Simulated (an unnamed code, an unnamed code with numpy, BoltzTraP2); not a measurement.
# CdSiN2 (invented, CuAu-ordered zincblende type): |S| of holes against n = N_ionised, fitted and tested on a withheld row

System: CdSiN2 (invented, CuAu-ordered zincblende type), 1 Cd, 1 Si and 2 N in the cell, space group P-4m2. Cell as run: a = 3.038, b = 3.038, c = 5.072 Å, angles 90.0, 90.0, 90.0°, 4 atoms. From the study “CdSiN2 (invented, CuAu-ordered zincblende type): polar coupling, polarons and model mobilities”.

Method: DFT PBEsol, scalar-relativistic, plane waves, PAW (unnamed code). Settings shared by all rows: cutoff 420 eV. The relaxation-time mobilities include in-scattering, computed again from the inputs after a first pass without it. The continuum model cannot tell whether a carrier traps itself on a few atoms, as holes do in many halides and oxides. Two models stand side by side: the polaron model dresses the carrier and counts polar modes alone, while the relaxation-time model keeps the bare mass and adds acoustic and impurity scattering, so their mobilities need not agree. Hellwarth's formula also reads low where kT is well under the phonon energy, by about 3kT/2ħω. These are closed-form models on parabolic, isotropic bands, good for trends.

Parabolic valleys; elastic rates added, polar scattering with in-scattering (Rode's ladder).

Computed values, one withheld:

```csv
n = N_ionised (cm⁻³),|S| of holes (μV/K)
1.000e15,1225
1.000e16,1027
1.000e17,832
1.000e18,645
1.000e19,461
1.000e20,?
```

Q: What |S| of holes should the row at n = N_ionised = 1.000e20 cm⁻³ hold? Fit a suitable law to the other rows.

**Law.** For a non-degenerate semiconductor the Seebeck coefficient moves by (k/e) ln 10 = 198 μV/K for each decade of carriers, a straight line in log10 n. Only rows with |S| over 200 μV/K (a picked bound, near the onset of degeneracy) and past any maximum of |S| are used. In symbols, S = c0 + c1 log10 n, with |S| of holes in μV/K.

**Fit.** Least squares on 5 rows: the means are 17 for log10 n and 838 for the value; the sums about the means are Sxx = 10 and Sxy = -1910. So c1 = Sxy/Sxx = -191 and c0 = 838 − c1 × 17 = 4085.

```csv
n = N_ionised (cm⁻³),log10 n,computed,fit,computed − fit
1.000e15,15,1225,1220.0,5.0
1.000e16,16,1027,1029.0,-2.0
1.000e17,17,832,838.0,-6.0
1.000e18,18,645,647.0,-2.0
1.000e19,19,461,456.0,5.0
```

The slope is -191 μV/K a decade, 96 % of the non-degenerate 198.

**Prediction.** At n = N_ionised = 1.000e20 cm⁻³, log10 n = 20, so the law predicts 265.0 μV/K. The computed value is 263 μV/K, 2.0 below the prediction (0.8 % of it). The row lies beyond the fitted rows, so this is an extrapolation. The miss is smaller than the rms residual of the fit, 4.3.

Wall times in the study that this comes from, which may hold more runs than are used here (PBEsol, CdSiN2, 4 atoms), all on 2 threads of Arm Neoverse V2, shared host:

| program | run | k-mesh | cutoff | dense mesh | runs | wall time |
| --- | --- | --- | --- | --- | --- | --- |
| unnamed code | SCF | 6×6×4 | 420 eV | – | 1 | 1.3 s |
| unnamed code | cell relaxation | 6×6×4 | 420 eV | – | 1 | 10 s |
| unnamed code | cell relaxation | 10×10×6 | 420 eV | – | 2 | 11 to 16 s each |
| unnamed code | SCF, dense-mesh levels and bands, from a saved state | 10×10×6 | 420 eV | 18×18×12 | 1 | 19 s |
| unnamed code | SCF and states at listed k-points, from a saved state | 10×10×6 | 420 eV | – | 1 | 10 s |
| BoltzTraP2 | BoltzTraP2 interpolation and integration | – | – | 18×18×12 | 1 | 4.7 s |
| unnamed code | relaxation of atoms and states at listed k-points | 8×8×4 | 420 eV | – | 6 | 4.7 to 14 s each |
| unnamed code | DFPT phonons | 10×10×6 | 420 eV | – | 1 | 2.8 min |

[Launcher and loader lines and one remark on files are left out of these logs.]

[Logs are printed without paths, hosts, clocks, repeated set-up lines and the standing remarks that a program may print on its own settings, such as how far it seeks lower states.]

[Hosts, paths, dates, database ids (printed as entryN), source tags and the programs' standing remarks are cut or masked in the printed files.]
